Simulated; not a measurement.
## Stack of 1T-SiS2 under Hf2C(OH)2 MXene, unshifted in a perpendicular field

Aim: how the stack of 1T-SiS2 under Hf2C(OH)2 MXene, unshifted screens a field along its normal, and what the field does to its bands. A positive field points along +c.

Program: an electronic-structure code. Level of theory: plane-wave DFT, PBE-D3(BJ), built-in PAW. Results are calculated unless marked as measured.

This is a report of a sequence of runs, with most program output left out.

## Step 1: The structure

The cell holds 10 atoms: 2 S, 1 Si, 2 H, 2 O, 2 Hf and 1 C. Its edges and angles: a = 3.294 Å, b = 3.294 Å, c = 53.752 Å, α = 90.0°, β = 90.0°, γ = 120.0°. Regions: layer 1: 1T-SiS2, 3 atoms (2 S and 1 Si); layer 2: Hf2C(OH)2 MXene, 7 atoms (2 H, 2 O, 2 Hf and 1 C). Vacuum lies along c.

## Step 2: Relaxation

The starting cell is a guess, so the in-plane lattice and the atoms are relaxed first, with the slab cut off from its images along the normal.

The input, input.yaml:

```yaml
crystal:
  lattice:
    - [3.2945, 0.0, 0.0]
    - [-1.64725, 2.8531206928, 0.0]
    - [0.0, 0.0, 53.7518011805]
  atoms:
    - { symbol: S, position: [0.6666666667, 0.3333333333, 0.394405388] }
    - { symbol: Si, position: [0.0, 0.0, 0.4110453363] }
    - { symbol: S, position: [0.3333333333, 0.6666666667, 0.4276852846] }
    - { symbol: H, position: [0.3333333333, 0.6666666667, 0.476985958] }
    - { symbol: O, position: [0.3333333333, 0.6666666667, 0.4952179052] }
    - { symbol: Hf, position: [0.6666666667, 0.3333333333, 0.517146875] }
    - { symbol: C, position: [0.0, 0.0, 0.541290285] }
    - { symbol: Hf, position: [0.3333333333, 0.6666666667, 0.565433695] }
    - { symbol: O, position: [0.6666666667, 0.3333333333, 0.5873626648] }
    - { symbol: H, position: [0.6666666667, 0.3333333333, 0.605594612] }
  periodic: [true, true, false]
kpoints:
  mp_grid: { grid: [12, 12, 1] }
hamiltonian:
  xc: pbe
  dispersion: d3bj
scf:
  occupations: { method: fermi_dirac, width: 0.05 }
  convergence: { dr2_threshold: 1.0e-09 }
relax:
  f_tol: 0.004
  max_steps: 90
  cell: {}
output:
  write_potential: true
  write_density: true
  volumetric_format: npy
```

Launch:

```console
$ dft run input.yaml --threads 4 --pin off --max-ram 6144MiB --backend cpu --events-out ev --progress --plain --runs-dir out
```

Wall time 2.2 min (4 threads of Arm Neoverse V2, shared host); peak memory 1.2 GiB.

The steps of the relaxation:

```
step  energy less that of the first step (eV)  largest force component (eV/Å)  volume (Å³)
   1                                   0.0000                          7.4155       505.25
   2                                  -2.4467                          4.3629       507.51
   3                                  -3.3991                          1.1000       502.67
   4                                  -3.4590                          0.6232       498.32
   5                                  -3.4661                          0.0935       500.77
   6                                  -3.4666                          0.0174       500.74
   7                                  -3.4665                          0.0021       500.89
  8*                                  -3.4644                          0.0024       500.89
```

Relaxation steps marked * repeat the geometry before them on a plane-wave basis chosen anew for their cell, so energy and pressure can jump there.

Forces are held to the 6 operations that the run works with; a distortion that breaks them can't arise in this run.

```
cell as run  before  after  change
      a (Å)   3.294  3.280  -0.4 %
      b (Å)   3.294  3.280  -0.4 %
```

The atoms that moved most (Å, along periodic axes as changes of fractional coordinates times the final cell, across vacuum about the mean position):

```
atom     dx     dy      dz  length
  S3  0.000  0.000   0.483   0.483
  S1  0.000  0.000  -0.361   0.361
 Hf8  0.000  0.000  -0.116   0.116
  H4  0.000  0.000  -0.078   0.078
  O5  0.000  0.000  -0.061   0.061
  O9  0.000  0.000   0.045   0.045
 Si2  0.000  0.000   0.040   0.040
 H10  0.000  0.000   0.040   0.040
```

Numbers from this step:

- energy at zero smearing: -35309.1307 eV

The lattice constant a goes from 3.294 to 3.280 Å.

## Step 3: Single point, field 0

A sawtooth potential applies the field, turning back in the middle of the vacuum. With the dipole correction the typed value is the field outside the slab. The induced dipole is small, so the SCF threshold is tight.

The cell differs from the one that the last finished run ended in (c 53.752 → 29.753 Å).

The input, input.yaml:

```yaml
crystal:
  lattice:
    - [3.2802637502, 0.0, 0.0]
    - [-1.6401318751, 2.8407917388, 0.0]
    - [0.0, 0.0, 29.7526076594]
  atoms:
    - { symbol: S, position: [0.6666666667, 0.3333333333, 0.302494494] }
    - { symbol: Si, position: [0.0, 0.0, 0.3460287514] }
    - { symbol: S, position: [0.3333333333, 0.6666666667, 0.3909822545] }
    - { symbol: H, position: [0.3333333333, 0.6666666667, 0.4611974806] }
    - { symbol: O, position: [0.3333333333, 0.6666666667, 0.4947120881] }
    - { symbol: Hf, position: [0.6666666667, 0.3333333333, 0.537659603] }
    - { symbol: C, position: [0.0, 0.0, 0.5789291065] }
    - { symbol: Hf, position: [0.3333333333, 0.6666666667, 0.6196861736] }
    - { symbol: O, position: [0.6666666667, 0.3333333333, 0.6647213855] }
    - { symbol: H, position: [0.6666666667, 0.3333333333, 0.697505506] }
kpoints:
  mp_grid: { grid: [18, 18, 1] }
  band_path:
    path: [[0, 0, 0], [0.5, 0, 0], [0.33333333, 0.33333333, 0], [0, 0, 0]]
    npoints: 16
hamiltonian:
  xc: pbe
  dispersion: d3bj
scf:
  occupations: { method: fermi_dirac, width: 0.02585 }
  convergence: { dr2_threshold: 1.0e-10 }
efield:
  axis: 3
  dipole_correction: true
  ramp_position: 0.97
  ramp_width: 0.06
  amplitude: 0
output:
  dos: { projected: true, e_range: [-6, 5] }
  bader: true
  write_potential: true
  write_density: true
  volumetric_format: npy
  elf: true
```

It took 49 s on 4 threads; peak memory 1 GiB.

This step gave:

* energy at zero smearing: -35309.1383 eV
* work function, upper face: 2.305 eV
* work function, lower face: 4.692 eV
* dipole along the normal: 0.1229 e·Å
* step between the vacuum levels: -2.387 eV

Running mean over a fixed 2.5 Å (it still follows the layers) of the planar mean; the ramp of the sawtooth is left out. Table of electron's electrostatic potential energy less the Fermi level by z:

z (Å), electron's electrostatic potential energy less the Fermi level (eV) and a bar from the least value:
```
        4        4.7 ##############################
        5        4.7 ##############################
        6        4.7 ##############################
        7        4.1 #############################
        8       -0.3 ####################
        9       -6.0 #########
       10       -9.7 ##
       11       -9.2 ###
       12       -4.2 #############
       13       -0.8 ###################
       14       -2.0 #################
       15       -7.3 #######
       16      -10.3 #
       17      -10.7 
       18      -10.6 
       19       -9.3 ###
       20       -4.8 ############
       21       -0.8 ###################
       22        1.2 #######################
       23        2.0 #########################
       24        2.2 #########################
       25        2.3 #########################
       26        2.3 #########################
```

The density of states has structure finer than the step of the table below, so its rows give means over 0.25 eV, whole bins alone (the curve runs from -6 to 1.99 eV). Peaks (eV: height): -5.830: 15.2, -5.500: 17.2, -4.540: 14.1, -3.490: 17.6, -2.990: 8.45, -2.910: 9.86, -2.530: 7.62.

The density of states by energy, zero at the Fermi level; means over each step:

```
energy (eV)  density of states (states/eV a cell)
      -5.75                                  8.02
      -5.50                                  6.54
      -5.25                                  1.57
      -5.00                                  2.03
      -4.75                                  3.55
      -4.50                                  6.80
      -4.25                                  2.84
      -4.00                                  3.23
      -3.75                                  4.40
      -3.50                                  7.24
      -3.25                                  4.12
      -3.00                                  6.60
      -2.75                                  3.55
      -2.50                                  3.71
      -2.25                                  1.46
      -2.00                                  1.55
      -1.75                                 0.665
      -1.50                                 0.664
      -1.25                                 0.741
      -1.00                                 0.809
      -0.75                                 0.900
      -0.50                                  1.10
      -0.25                                  1.72
       0.00                                  1.57
       0.25                                  1.64
       0.50                                  2.42
       0.75                                  3.11
       1.00                                  2.21
       1.25                                  2.55
       1.50                                  3.08
       1.75                                  2.28
```

Projected DOS per atom over height of the atomic layer and energy from the Fermi level. Layers: S Si S H O Hf C Hf O H from below.

Ten even steps from '_' (0.00 states/eV) to '@' (3.66 states/eV), each cell a mean:
```
__________..__..____
__..______..__..____
__..__________..____
__________..__::____
__________..__..____
____________________
__________..__..____
______________..____
____________________
____________________
____________________
..__..______________
==__==______________
++__==______::______
::__::____..--..____
..__..____::**::____
__________..::..____
..__..__....++....__
::..::______..______
......______________
..__..__##..________
..__..__++..__..@@__
```
Columns: height of the atomic layer (Å) from 9 to 20.8 (not evenly spaced); rows upwards: energy from the Fermi level (eV) from -5.96 to 1.96.

Electronic bands along the path, in eV, zero at the Fermi level:

```
  point  band 40  band 41  band 42  band 43  band 44  band 45  band 46  band 47
      Γ    -2.28    -2.18    -2.18    -0.19     0.57     0.57     0.65     1.75
halfway    -2.98    -2.93    -2.01    -1.04     0.75     1.04     1.70     1.97
      M    -3.07    -2.92    -2.45    -2.08    -0.45     2.54     2.99     3.20
halfway    -3.48    -3.25    -2.85    -0.75     0.85     2.37     2.86     3.06
      K    -3.47    -3.26    -2.91     1.15     1.25     1.44     1.61     3.39
halfway    -3.50    -3.27    -2.56    -0.25     0.33     1.20     1.86     2.74
      Γ    -2.28    -2.18    -2.18    -0.19     0.57     0.57     0.65     1.75
```

Valence density in the ca plane at fractional y = 0.333, with atoms of S and Hf and O and H within 0.2 Å of it. It is the smooth field of the valence electrons, not physical close to the nuclei.

Ten steps, logarithmic in the rise over the least value, from '0' (0 e/Å³) to '9' (29 e/Å³), each cell a mean:
```
00000122221111110000000012443211111122210000
00000233332100000000000025786311101245432100
00001232232100000000000026998511001256643100
00000232232100000000000026897411001256543100
00000123322100000000000013665211111134321000
00000012221111111000000111232111111111100000
00000001111112221100001111111122222100000000
00000000111122221100001111111122232100000000
00000011111111211000000111111111122111000000
```
Columns run along c (16.0 Å, from fractional 0.21 to 0.75 of the cell), rows up along a (3.3 Å). Atoms in or near the plane, at fractional coordinates: S at (0.30, 0.67), Hf at (0.54, 0.67), O at (0.66, 0.67), H at (0.70, 0.67).

ELF in the ca plane at fractional y = 0.333, with atoms of S and Hf and O and H within 0.2 Å of it. It is the smooth field of the valence electrons, not physical close to the nuclei.

Ten even steps from '0' (0.01) to '9' (0.96), each cell a mean:
```
88875234443200012113542243101477543100013332
75775101110000000047885123212787788510013332
40375100000000000168887223214754899720012332
62575100000000000158886223213776899620012332
87875212322100001126763133201688665300013332
77764356665310023311222443111255421000023332
23444578877510135631125653222011000000123332
12333688887510136641136753232000000000123332
56654467776410024420113553111123210000123332
```
Columns run along c (16.0 Å, from fractional 0.29 to 0.83 of the cell), rows up along a (3.3 Å). Atoms in or near the plane, at fractional coordinates: S at (0.30, 0.67), Hf at (0.54, 0.67), O at (0.66, 0.67), H at (0.70, 0.67).

Electrostatic potential energy in the ca plane at fractional y = 0.333, with atoms of S and Hf and O and H within 0.2 Å of it. With pseudopotentials it is smooth inside the atoms' cores, unlike the true potential.

Ten even steps from '0' (-36 eV) to '9' (7 eV), each cell a mean:
```
99999998742368888888889999999999999999999999
99999997400026899887214678999999999999999999
99999987301005899984000027999999999999999999
99999987300016899985002348999999999999999999
99999998621147898888657889999999999999999999
99999998865678887778899999999999999999999999
89999999988888876567899999999999999999999999
89999999988898876567899999999999999999999999
99999999877788887668899999999999999999999999
```
Columns run along c (16.0 Å, from fractional 0.41 to 0.95 of the cell; values clipped at the 3rd and 97th percentile), rows up along a (3.3 Å). Atoms in or near the plane, at fractional coordinates: Hf at (0.54, 0.67), O at (0.66, 0.67), H at (0.70, 0.67).

The work function of the upper face is 2.31 eV.

## Step 4: Atoms held, field 0.05 V/Å

Changes to input.yaml since step 3:

```diff
@@ -32,6 +32,4 @@
   ramp_width: 0.06
-  amplitude: 0
+  amplitude: 0.05
 output:
-  dos: { projected: true, e_range: [-6, 5] }
-  bader: true
   write_potential: true
@@ -39,2 +37 @@
   volumetric_format: npy
-  elf: true
```

Wall time 51 s (4 threads); peak memory 0.97 GiB; 3.3 min of CPU time.

The dipole is 0.163 e·Å, 0.0405 e·Å from its value without field.

## Step 5: Single point, field -0.05 V/Å

Changes to input.yaml since step 4:

```diff
@@ -32,3 +32,3 @@
   ramp_width: 0.06
-  amplitude: 0.05
+  amplitude: -0.05
 output:
```

The job ended after 51 s (4 threads; peak memory 0.99 GiB; 3.4 min of CPU time).

The dipole is 0.0822 e·Å, -0.0407 e·Å from its value without field.

## Step 6: Atoms held, field 0.1 V/Å

Changes to input.yaml since step 5:

```diff
@@ -32,3 +32,3 @@
   ramp_width: 0.06
-  amplitude: -0.05
+  amplitude: 0.1
 output:
```

Wall time 47 s (4 threads); peak memory 0.99 GiB.

The dipole is 0.204 e·Å, 0.0807 e·Å from its value without field.

## Step 7: Atoms held, field 0.2 V/Å

Changes to input.yaml since step 6:

```diff
@@ -32,3 +32,3 @@
   ramp_width: 0.06
-  amplitude: 0.1
+  amplitude: 0.2
 output:
```

It took 48 s on 4 threads; peak memory 0.99 GiB; 3.1 min of CPU time.

The dipole is 0.283 e·Å, 0.160 e·Å from its value without field.

## Step 8: Atoms held, field 0.3 V/Å

Changes to input.yaml since step 7:

```diff
@@ -32,4 +32,6 @@
   ramp_width: 0.06
-  amplitude: 0.2
+  amplitude: 0.3
 output:
+  dos: { projected: true, e_range: [-6, 5] }
+  bader: true
   write_potential: true
@@ -37 +39,2 @@
   volumetric_format: npy
+  elf: true
```

It took 73 s on 4 threads; peak memory 1 GiB; 4.8 min of CPU time.

The dipole is 0.362 e·Å, 0.239 e·Å from its value without field.

## Step 9: Response, atoms held

This step: plane-wave DFT, PBE-D3(BJ), built-in PAW; response to a field along the normal, atoms held.

The dipoles give the slope, and the difference of two potentials shows where the field is screened.

Numbers from this step:

- equivalent conductor thickness p/(ε₀AE): 15.71 Å
- distance between the outer atoms: 11.75 Å

Dipole of the cell against applied field:

```
applied field (V/Å)  dipole of the cell (e·Å)
             -0.050                    0.0822
              0.000                     0.123
              0.050                     0.163
              0.100                     0.204
              0.200                     0.283
              0.300                     0.362
```

Local field over the applied field, running mean. From the potentials at -0.05 and 0.05 V/Å; running mean over 2.5 Å. Table of local field over applied field by z:

```
z (Å)  local field over applied field
    5                           0.997
    6                           0.974
    7                           0.830
    8                           0.501
    9                           0.177
   10                          0.0463
   11                          0.0254
   12                         0.00175
   13                         0.00512
   14                          0.0106
   15                         0.00947
   16                         0.00794
   17                         0.00108
   18                         -0.0413
   19                         -0.0967
   20                          -0.165
   21                          -0.143
   22                          0.0731
   23                           0.438
   24                           0.737
   25                           0.899
```

The induced electron density oscillates, so the rows of the table below give means over windows of 1 Å about each position, cut where the curve ends. Its maxima inside the range that stand out by 2 % of the span (Å: e/Å³ per V/Å): 8.0: 0.00360, 10.7: 9.0e-4, 11.9: 1.6e-4, 13.8: 1.1e-4, 14.9: 9.1e-5, 18.4: 0.00101, 19.8: 0.00111, 20.7: 9.5e-4. Its minima: 10.0: -8.9e-4, 11.5: -1.3e-4, 12.8: -1.9e-4, 14.4: -6.6e-5, 15.3: -8.8e-5, 19.2: -4.0e-4, 20.1: -1.9e-4, 22.3: -0.00252.

Electrons, planar mean, per unit field. The induced electron density by z; means over each step:

```
z (Å)  induced electron density (e/Å³ per V/Å)
    5                                   1.3e-5
    6                                   1.4e-4
    7                                  0.00108
    8                                  0.00306
    9                                  0.00120
   10                                  -3.8e-4
   11                                   4.1e-4
   12                                   3.3e-5
   13                                  -1.3e-4
   14                                   4.3e-5
   15                                  -4.8e-6
   16                                   2.7e-5
   17                                   3.6e-5
   18                                   4.2e-4
   19                                   1.5e-4
   20                                   4.8e-4
   21                                  -1.6e-4
   22                                 -0.00232
   23                                 -0.00217
   24                                 -0.00119
   25                                  -4.9e-4
```

By hand: between -0.05 and 0.05 V/Å the dipole changes by 0.08114 e·Å, a slope of 0.8114 e·Å²/V. A perfect conductor of thickness t has p = ε₀AEt, so t = 180.95 × 0.8114 / 9.319 = 15.76 Å (e/ε₀ = 180.95 V·Å, A in Å²).

The induced dipole is that of a conductor 15.71 Å thick.

## Step 10: Field on, atoms free, field 0.1 V/Å

This step: plane-wave DFT, PBE-D3(BJ), built-in PAW.

Now the atoms may follow the field. A weak field makes forces of meV/Å to tens of meV/Å, so the force tolerance is set well below the usual one.

Changes to input.yaml since step 8:

```diff
@@ -17,6 +17,3 @@
 kpoints:
-  mp_grid: { grid: [18, 18, 1] }
-  band_path:
-    path: [[0, 0, 0], [0.5, 0, 0], [0.33333333, 0.33333333, 0], [0, 0, 0]]
-    npoints: 16
+  mp_grid: { grid: [12, 12, 1] }
 hamiltonian:
@@ -32,6 +29,7 @@
   ramp_width: 0.06
-  amplitude: 0.3
+  amplitude: 0.1
+relax:
+  f_tol: 0.001
+  max_steps: 60
 output:
-  dos: { projected: true, e_range: [-6, 5] }
-  bader: true
   write_potential: true
@@ -39,2 +37 @@
   volumetric_format: npy
-  elf: true
```

Elapsed: 41 s, on 4 threads; peak memory 0.75 GiB.

No atom moved by 0.005 Å in the relaxation.

This step gave:

```
energy at zero smearing : -35309.1462 eV
dipole along the normal : 0.1947 e·Å
```

The relaxation took 5 steps and lowered the energy by 2.9e-5 eV; the largest force on the free atoms ends at 3.0e-4 eV/Å.

The dipole is 0.195 e·Å, 0.0717 e·Å from its value without field.

(Continued in part 2 of 2.)

[Logs are printed without paths, hosts, clocks, repeated set-up lines and the standing remarks that a program may print on its own settings, such as how far it seeks lower states.]

[Hosts, paths, dates, database ids (printed as entryN), source tags and the programs' standing remarks are cut or masked in the printed files.]

[Maps of the electrostatic potential energy from the program leave out the sawtooth potential of an applied field or a dipole correction, so their vacuum need not be flat; planar profiles and work functions include it.]
